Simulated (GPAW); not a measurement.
## Screening of a field by Ti2NO2 MXene monolayer

How does Ti2NO2 MXene monolayer screen a perpendicular field?

Main program and level: GPAW 26.7.0; GPAW, PAW setups; layer in a repeated cell with vacuum, relaxation of atoms and in-plane cell, in the first sound run; inputs show where later runs differ.

### 1. The structure

The cell holds 5 atoms: 2 O, 2 Ti and 1 N. Cell: a = 3.029 Å, b = 3.029 Å, c = 20.716 Å, α = 90.0°, β = 90.0°, γ = 120.0°. Vacuum lies along c.

### 2. Relaxing the atoms

The atoms are relaxed first, since the surface dipole, and with it the work function, follows the positions of the outer layers.

The input, run.py:

```python
import json
import numpy as np
from ase import Atoms
from ase.filters import FrechetCellFilter
from ase.optimize import BFGS
from gpaw import GPAW, PW

slab = Atoms(
    ['O', 'Ti', 'N', 'Ti', 'O'],
    positions=[
        [-0.00000, 1.74864, 8.00000],
        [1.51437, 0.87432, 9.16286],
        [0.00000, 0.00000, 10.35792],
        [-0.00000, 1.74864, 11.55298],
        [1.51437, 0.87432, 12.71584]],
    cell=[[3.02874, 0.0, 0.0], [-1.51437, 2.62297, 0.0], [0.0, 0.0, 20.7158]],
    pbc=[True, True, True])

slab.calc = GPAW(mode=PW(600), xc='PBE', kpts={'size': (12, 12, 1), 'gamma': True},
                 occupations={'name': 'fermi-dirac', 'width': 0.05}, nbands='160%',
                 convergence={'density': 1e-05}, maxiter=200,
                 symmetry={'tolerance': 1e-3}, txt='slab.txt')
result = {}
# The in-plane cell is free; stress needs a cell that repeats along all three vectors
path = []
opt = BFGS(FrechetCellFilter(slab, mask=[1, 1, 0, 0, 0, 1]), maxstep=0.2)
opt.attach(lambda: path.append((slab.get_potential_energy(), slab.positions.tolist(), slab.get_forces().tolist())))
result['relaxed'] = bool(opt.run(fmax=0.02, steps=45))
result['path'] = path
result['cell'] = slab.cell.tolist()
print('in-plane lattice', slab.cell.cellpar().round(4)[[0, 1, 5]])
energy = slab.get_potential_energy()
fermi = slab.calc.get_fermi_level()
v = slab.calc.get_electrostatic_potential().mean((0, 1)) - fermi
n = slab.calc.get_pseudo_density().mean((0, 1))
L = slab.cell[2, 2]
z = np.arange(len(v)) * L / len(v)
low, high = slab.positions[:, 2].min(), slab.positions[:, 2].max()
below, above = np.interp([low - 5.8, high + 5.8], z, v)
slopes = [np.interp(x, z, np.gradient(v, z)) for x in (low - 5.8, high + 5.8)]
eps = np.array([[slab.calc.get_eigenvalues(k, s) for k in range(len(slab.calc.get_ibz_k_points()))]
                for s in range(slab.calc.get_number_of_spins())]) - fermi
top, bottom = eps[eps < 0].max(), eps[eps > 0].min()
dipole = slab.get_dipole_moment()[2]
print(f'energy {energy:.4f} eV, Fermi level {fermi:.4f} eV, dipole {dipole:.5f} e A')
print(f'potential 5.8 A off the faces, from the Fermi level: lower {below:.4f} eV, upper {above:.4f} eV')
print(f'slope of the potential there: lower {slopes[0]:.5f}, upper {slopes[1]:.5f} eV/A')
print(f'nearest levels on the mesh: {top:.4f} and {bottom:.4f} eV')
print('magnetic moment', round(slab.get_magnetic_moment(), 3))
result.update(energy=energy, fermi=fermi, dipole=dipole, below=below, above=above, slopes=slopes, edges=[top, bottom],
              z=z.tolist(), v=v.tolist(), n=n.tolist(), positions=slab.positions.tolist(),
              forces=slab.get_forces(apply_constraint=False).tolist(), moments=slab.get_magnetic_moments().tolist())
json.dump(result, open('result.json', 'w'))
```

Run with:

```console
OMP_NUM_THREADS=1 OPENBLAS_NUM_THREADS=1 python run.py
```

The program printed:

```text
Step          Energy          fmax
BFGS:    0      -42.994352        3.877332
BFGS:    1      -43.546346        1.839878
BFGS:    2      -43.756798        0.699667
BFGS:    3      -43.767981        0.429015
BFGS:    4      -43.773540        0.214336
BFGS:    5      -43.766584        0.108340
BFGS:    6      -43.764389        0.035685
BFGS:    7      -43.764137        0.038243
BFGS:    8      -43.760399        0.026029
BFGS:    9      -43.759401        0.012300
in-plane lattice [  2.9636   2.9636 120.    ]
energy -43.7476 eV, Fermi level -0.9984 eV, dipole 0.00058 e A
potential 5.8 A off the faces, from the Fermi level: lower 5.8270 eV, upper 5.8239 eV
slope of the potential there: lower 0.00021, upper 0.00112 eV/A
nearest levels on the mesh: -0.0136 and 0.0634 eV
magnetic moment 0.0
```

Run time: 6.3 min. Hardware: 1 thread of AMD EPYC 9B14 (Zen 4), shared host; peak memory 0.39 GiB.

This run has no spin polarisation, although Ti can carry a moment.

This step gave:

```
dipole along the normal                    : 5.79e-4 e·Å
levels nearest the Fermi level on the mesh : -0.01359, 0.06337 eV from the Fermi level
```

The electrostatic potential energy of an electron (without an applied field's), less the Fermi level, planar mean oscillates, so the rows of the table below give means over windows of 1.38 Å about each position, cut where the curve ends. Its maxima inside the range that stand out by 2 % of the span (Å: eV): 8.5: -11.5, 9.8: -6.96, 10.9: -6.96, 12.3: -11.5. Its minima: 8.2: -13.4, 9.1: -20.7, 10.4: -14.3, 11.7: -20.7, 12.5: -13.4.

Electrostatic potential energy of an electron (without an applied field's), less the Fermi level, planar mean against z; means over each step:

```csv
z (Å),"electrostatic potential energy of an electron (without an applied field's), less the Fermi level, planar mean (eV)"
0.69,5.83
2.07,5.83
3.45,5.83
4.83,5.83
6.21,5.76
7.59,-1.41
8.97,-15.4
10.35,-9.43
11.73,-15.3
13.11,-1.63
14.49,5.75
15.87,5.82
17.25,5.82
18.63,5.82
20.01,5.83
```

The pseudo valence density, planar mean oscillates, so the rows of the table below give means over windows of 1 Å about each position, cut where the curve ends. Its maxima inside the range that stand out by 2 % of the span (Å: e/Å³): 8.1: 1.01, 9.1: 1.59, 10.4: 0.758, 11.6: 1.59, 12.6: 1.01. Its minima: 8.5: 0.931, 9.8: 0.567, 10.9: 0.567, 12.3: 0.931.

Pseudo valence density, planar mean against z; means over each step:

z (Å), pseudo valence density, planar mean (e/Å³) and a bar:
```
        5       0.00 
        6       0.00 
        7       0.07 ##
        8       0.77 ##################
        9       1.28 ##############################
       10       0.69 ################
       11       0.82 ###################
       12       1.21 ############################
       13       0.54 #############
       14       0.02 #
       15       0.00 
       16       0.00
```

The relaxation lowered the energy of the cell by 0.763 eV (energies extrapolated to zero smearing; the optimiser's log prints free energies). The largest force left on a free atom is 0.012 eV/Å.

### 3. Plane waves, PBE

With the geometry fixed, the planar mean of the potential gives the vacuum level on each side.

This step: GPAW, PAW setups; slab in vacuum (GPAW 26.7.0).

The cell differs from the one that the last finished run ended in (c 20.716 → 20.477 Å).

run.py, as its differences from that of step 2:

```diff
@@ -3,4 +3,2 @@
 from ase import Atoms
-from ase.filters import FrechetCellFilter
-from ase.optimize import BFGS
 from gpaw import GPAW, PW
@@ -10,23 +8,16 @@
     positions=[
-        [-0.00000, 1.74864, 8.00000],
-        [1.51437, 0.87432, 9.16286],
-        [0.00000, 0.00000, 10.35792],
-        [-0.00000, 1.74864, 11.55298],
-        [1.51437, 0.87432, 12.71584]],
-    cell=[[3.02874, 0.0, 0.0], [-1.51437, 2.62297, 0.0], [0.0, 0.0, 20.7158]],
-    pbc=[True, True, True])
+        [-0.00000, 1.71103, 8.00000],
+        [1.48180, 0.85551, 8.96461],
+        [-0.00000, 0.00000, 10.23864],
+        [-0.00000, 1.71103, 11.51268],
+        [1.48180, 0.85551, 12.47729]],
+    cell=[[2.96359, 0.0, 0.0], [-1.4818, 2.56655, 0.0], [0.0, 0.0, 20.4773]],
+    pbc=[True, True, False])
 
-slab.calc = GPAW(mode=PW(600), xc='PBE', kpts={'size': (12, 12, 1), 'gamma': True},
+slab.calc = GPAW(mode=PW(500), xc='PBE', kpts={'size': (12, 12, 1), 'gamma': True},
                  occupations={'name': 'fermi-dirac', 'width': 0.05}, nbands='160%',
                  convergence={'density': 1e-05}, maxiter=200,
+                 poissonsolver={'dipolelayer': 'xy'},
                  symmetry={'tolerance': 1e-3}, txt='slab.txt')
 result = {}
-# The in-plane cell is free; stress needs a cell that repeats along all three vectors
-path = []
-opt = BFGS(FrechetCellFilter(slab, mask=[1, 1, 0, 0, 0, 1]), maxstep=0.2)
-opt.attach(lambda: path.append((slab.get_potential_energy(), slab.positions.tolist(), slab.get_forces().tolist())))
-result['relaxed'] = bool(opt.run(fmax=0.02, steps=45))
-result['path'] = path
-result['cell'] = slab.cell.tolist()
-print('in-plane lattice', slab.cell.cellpar().round(4)[[0, 1, 5]])
 energy = slab.get_potential_energy()
```

The program printed:

```text
energy -42.6066 eV, Fermi level -0.9375 eV, dipole -0.00018 e A
potential 5.8 A off the faces, from the Fermi level: lower 5.8244 eV, upper 5.8284 eV
slope of the potential there: lower -0.00113, upper 0.00113 eV/A
nearest levels on the mesh: -0.0137 and 0.0622 eV
magnetic moment 0.0
```

The job ended after 30 s (1 thread; peak memory 0.23 GiB).

Numbers from this step:

| Property | Result |
| --- | --- |
| dipole along the normal | -1.85e-4 e·Å |
| levels nearest the Fermi level on the mesh | -0.01372, 0.06224 eV from the Fermi level |
| upper work function | 5.828 eV |
| lower work function | 5.824 eV |

The electrostatic potential energy of an electron (without an applied field's), less the Fermi level, planar mean oscillates, so the rows of the table below give means over windows of 1.42 Å about each position, cut where the curve ends. Its maxima inside the range that stand out by 2 % of the span (Å: eV): 8.3: -11.5, 9.8: -6.92, 10.7: -6.92, 12.1: -11.5. Its minima: 8.1: -13.4, 9.0: -20.6, 10.2: -14.3, 11.5: -20.6, 12.4: -13.4.

Electrostatic potential energy of an electron (without an applied field's), less the Fermi level, planar mean against z; means over each step:

z (Å), electrostatic potential energy of an electron (without an applied field's), less the Fermi level, planar mean (eV) and a bar from the least value:
```
     0.71        5.8 ##############################
     2.13        5.8 ##############################
     3.55        5.8 ##############################
     4.97        5.8 ##############################
     6.39        5.6 ##############################
     7.81       -5.6 #############
     9.23      -14.0 
    10.65      -11.4 ####
    12.07      -14.1 
    13.49        4.0 ###########################
    14.91        5.8 ##############################
    16.33        5.8 ##############################
    17.75        5.8 ##############################
    19.17        5.8 ##############################
```

The pseudo valence density, planar mean oscillates, so the rows of the table below give means over windows of 0.5 Å about each position, cut where the curve ends. Its maxima inside the range that stand out by 2 % of the span (Å: e/Å³): 7.96: 0.996, 8.91: 1.62, 10.24: 0.754, 11.57: 1.62, 12.51: 0.996. Its minima: 8.34: 0.933, 9.67: 0.565, 10.81: 0.565, 12.13: 0.933.

Table of pseudo valence density, planar mean by z; means over each step:

```
z (Å)  pseudo valence density, planar mean (e/Å³)
  5.0                                      4.8e-5
  5.5                                      2.7e-4
  6.0                                     0.00155
  6.5                                      0.0105
  7.0                                      0.0701
  7.5                                       0.404
  8.0                                       0.932
  8.5                                        1.08
  9.0                                        1.45
  9.5                                       0.772
 10.0                                       0.684
 10.5                                       0.678
 11.0                                       0.803
 11.5                                        1.46
 12.0                                        1.06
 12.5                                       0.917
 13.0                                       0.384
 13.5                                      0.0626
 14.0                                     0.00966
 14.5                                     0.00146
 15.0                                      2.5e-4
 15.5                                      4.5e-5
```

Force by atom:

```
atom  x (eV/Å)  y (eV/Å)  z (eV/Å)   size
  O1     0.000     0.000    -0.115  0.115
 Ti2     0.000     0.000     0.060  0.060
  N3     0.000     0.000     0.000  0.000
 Ti4     0.000     0.000    -0.060  0.060
  O5     0.000     0.000     0.115  0.115
```

The potential is flat to 0.001 eV/Å where it is read, so the vacuum is wide enough.

### 4. Field on

A uniform field along the normal polarises the slab; the atoms stay fixed, so this is the electronic response alone.

run.py, as its differences from that of step 3:

```diff
@@ -4,2 +4,3 @@
 from gpaw import GPAW, PW
+from gpaw.external import ConstantElectricField
 
@@ -20,2 +21,3 @@
                  poissonsolver={'dipolelayer': 'xy'},
+                 external=ConstantElectricField(-0.2, [0, 0, 1]),
                  symmetry={'tolerance': 1e-3}, txt='slab.txt')
```

The program printed:

```text
energy -42.6113 eV, Fermi level -0.9383 eV, dipole -0.04642 e A
potential 5.8 A off the faces, from the Fermi level: lower 5.2755 eV, upper 6.3799 eV
slope of the potential there: lower -0.00114, upper 0.00113 eV/A
nearest levels on the mesh: -0.0137 and 0.0623 eV
magnetic moment 0.0
```

The job ended after 92 s (1 thread; peak memory 0.46 GiB).

This step gave:

```
dipole along the normal                                         : -0.04642 e·Å
levels nearest the Fermi level on the mesh                      : -0.01368, 0.06229 eV from the Fermi level
potential below the slab, the applied field's own ramp left out : 5.275 eV from the Fermi level
potential above the slab, the applied field's own ramp left out : 6.380 eV from the Fermi level
```

The electrostatic potential energy of an electron (without an applied field's), less the Fermi level, planar mean oscillates, so the rows of the table below give means over windows of 1.42 Å about each position, cut where the curve ends. Its maxima inside the range that stand out by 2 % of the span (Å: eV): 8.3: -11.9, 9.8: -7.01, 10.7: -6.82, 12.1: -11.1. Its minima: 8.1: -13.8, 9.0: -20.8, 10.2: -14.3, 11.5: -20.3, 12.4: -13.0.

The electrostatic potential energy of an electron (without an applied field's), less the Fermi level, planar mean by z; means over each step:

| z (Å) | electrostatic potential energy of an electron (without an applied field's), less the Fermi level, planar mean (eV) |
| --- | --- |
| 0.71 | 5.35 |
| 2.13 | 5.28 |
| 3.55 | 5.27 |
| 4.97 | 5.27 |
| 6.39 | 5.08 |
| 7.81 | -6.07 |
| 9.23 | -14.2 |
| 10.65 | -11.3 |
| 12.07 | -13.7 |
| 13.49 | 4.51 |
| 14.91 | 6.36 |
| 16.33 | 6.38 |
| 17.75 | 6.38 |
| 19.17 | 6.38 |

Force by atom:

```
atom  x (eV/Å)  y (eV/Å)  z (eV/Å)   size
  O1    -0.001     0.000    -0.052  0.052
 Ti2     0.000     0.000    -0.014  0.014
  N3     0.000     0.000     0.016  0.016
 Ti4     0.000     0.000    -0.132  0.132
  O5     0.001     0.000     0.180  0.180
```

The dipole is now -0.0464 e Å, against -1.8e-4 in the run without a field.

### 5. Field on

run.py, as its differences from that of step 4:

```diff
@@ -21,3 +21,3 @@
                  poissonsolver={'dipolelayer': 'xy'},
-                 external=ConstantElectricField(-0.2, [0, 0, 1]),
+                 external=ConstantElectricField(-0.1, [0, 0, 1]),
                  symmetry={'tolerance': 1e-3}, txt='slab.txt')
```

The program printed:

```text
energy -42.6078 eV, Fermi level -0.9377 eV, dipole -0.02321 e A
potential 5.8 A off the faces, from the Fermi level: lower 5.5507 eV, upper 6.1028 eV
slope of the potential there: lower -0.00114, upper 0.00114 eV/A
nearest levels on the mesh: -0.0137 and 0.0623 eV
magnetic moment 0.0
```

Elapsed: 94 s, on 1 thread; peak memory 0.46 GiB.

Numbers from this step:

* dipole along the normal: -0.02321 e·Å
* levels nearest the Fermi level on the mesh: -0.01369, 0.06227 eV from the Fermi level
* potential below the slab, the applied field's own ramp left out: 5.551 eV from the Fermi level
* potential above the slab, the applied field's own ramp left out: 6.103 eV from the Fermi level

The electrostatic potential energy of an electron (without an applied field's), less the Fermi level, planar mean oscillates, so the rows of the table below give means over windows of 1.42 Å about each position, cut where the curve ends. Its maxima inside the range that stand out by 2 % of the span (Å: eV): 8.3: -11.7, 9.8: -6.97, 10.7: -6.87, 12.1: -11.3. Its minima: 8.1: -13.6, 9.0: -20.7, 10.2: -14.3, 11.5: -20.4, 12.4: -13.2.

Electrostatic potential energy of an electron (without an applied field's), less the Fermi level, planar mean against z; means over each step:

z (Å), electrostatic potential energy of an electron (without an applied field's), less the Fermi level, planar mean (eV) and a bar from the least value:
```
     0.71        5.6 #############################
     2.13        5.6 #############################
     3.55        5.5 #############################
     4.97        5.5 #############################
     6.39        5.4 #############################
     7.81       -5.9 ############
     9.23      -14.1 
    10.65      -11.3 ####
    12.07      -13.9 
    13.49        4.2 ###########################
    14.91        6.1 ##############################
    16.33        6.1 ##############################
    17.75        6.1 ##############################
    19.17        6.1 ##############################
```

Force by atom:

```csv
atom,x (eV/Å),y (eV/Å),z (eV/Å),size
O1,-0.001,0.000,-0.083,0.083
Ti2,0.000,0.000,0.023,0.023
N3,0.000,0.000,0.008,0.008
Ti4,0.000,0.000,-0.096,0.096
O5,0.001,0.000,0.148,0.148
```

The dipole is now -0.0232 e Å, against -1.8e-4 in the run without a field.

### 6. Field on

run.py, as its differences from that of step 5:

```diff
@@ -21,3 +21,3 @@
                  poissonsolver={'dipolelayer': 'xy'},
-                 external=ConstantElectricField(-0.1, [0, 0, 1]),
+                 external=ConstantElectricField(-0.05, [0, 0, 1]),
                  symmetry={'tolerance': 1e-3}, txt='slab.txt')
```

The program printed:

```text
energy -42.6069 eV, Fermi level -0.9376 eV, dipole -0.01160 e A
potential 5.8 A off the faces, from the Fermi level: lower 5.6885 eV, upper 5.9646 eV
slope of the potential there: lower -0.00114, upper 0.00114 eV/A
nearest levels on the mesh: -0.0137 and 0.0623 eV
magnetic moment 0.0
```

Elapsed: 98 s, on 1 thread; peak memory 0.46 GiB.

### 7. Field on

run.py, as its differences from that of step 6:

```diff
@@ -21,3 +21,3 @@
                  poissonsolver={'dipolelayer': 'xy'},
-                 external=ConstantElectricField(-0.05, [0, 0, 1]),
+                 external=ConstantElectricField(0.05, [0, 0, 1]),
                  symmetry={'tolerance': 1e-3}, txt='slab.txt')
```

The program printed:

```text
energy -42.6069 eV, Fermi level -0.9376 eV, dipole 0.01160 e A
potential 5.8 A off the faces, from the Fermi level: lower 5.9646 eV, upper 5.6885 eV
slope of the potential there: lower -0.00114, upper 0.00114 eV/A
nearest levels on the mesh: -0.0137 and 0.0623 eV
magnetic moment 0.0
```

Wall time 98 s (1 thread); peak memory 0.46 GiB.

(Continued in part 2 of 2.)

[Logs are printed without paths, hosts, clocks, repeated set-up lines and the standing remarks that a program may print on its own settings, such as how far it seeks lower states.]

[Hosts, paths, dates, database ids (printed as entryN), source tags and the programs' standing remarks are cut or masked in the printed files.]
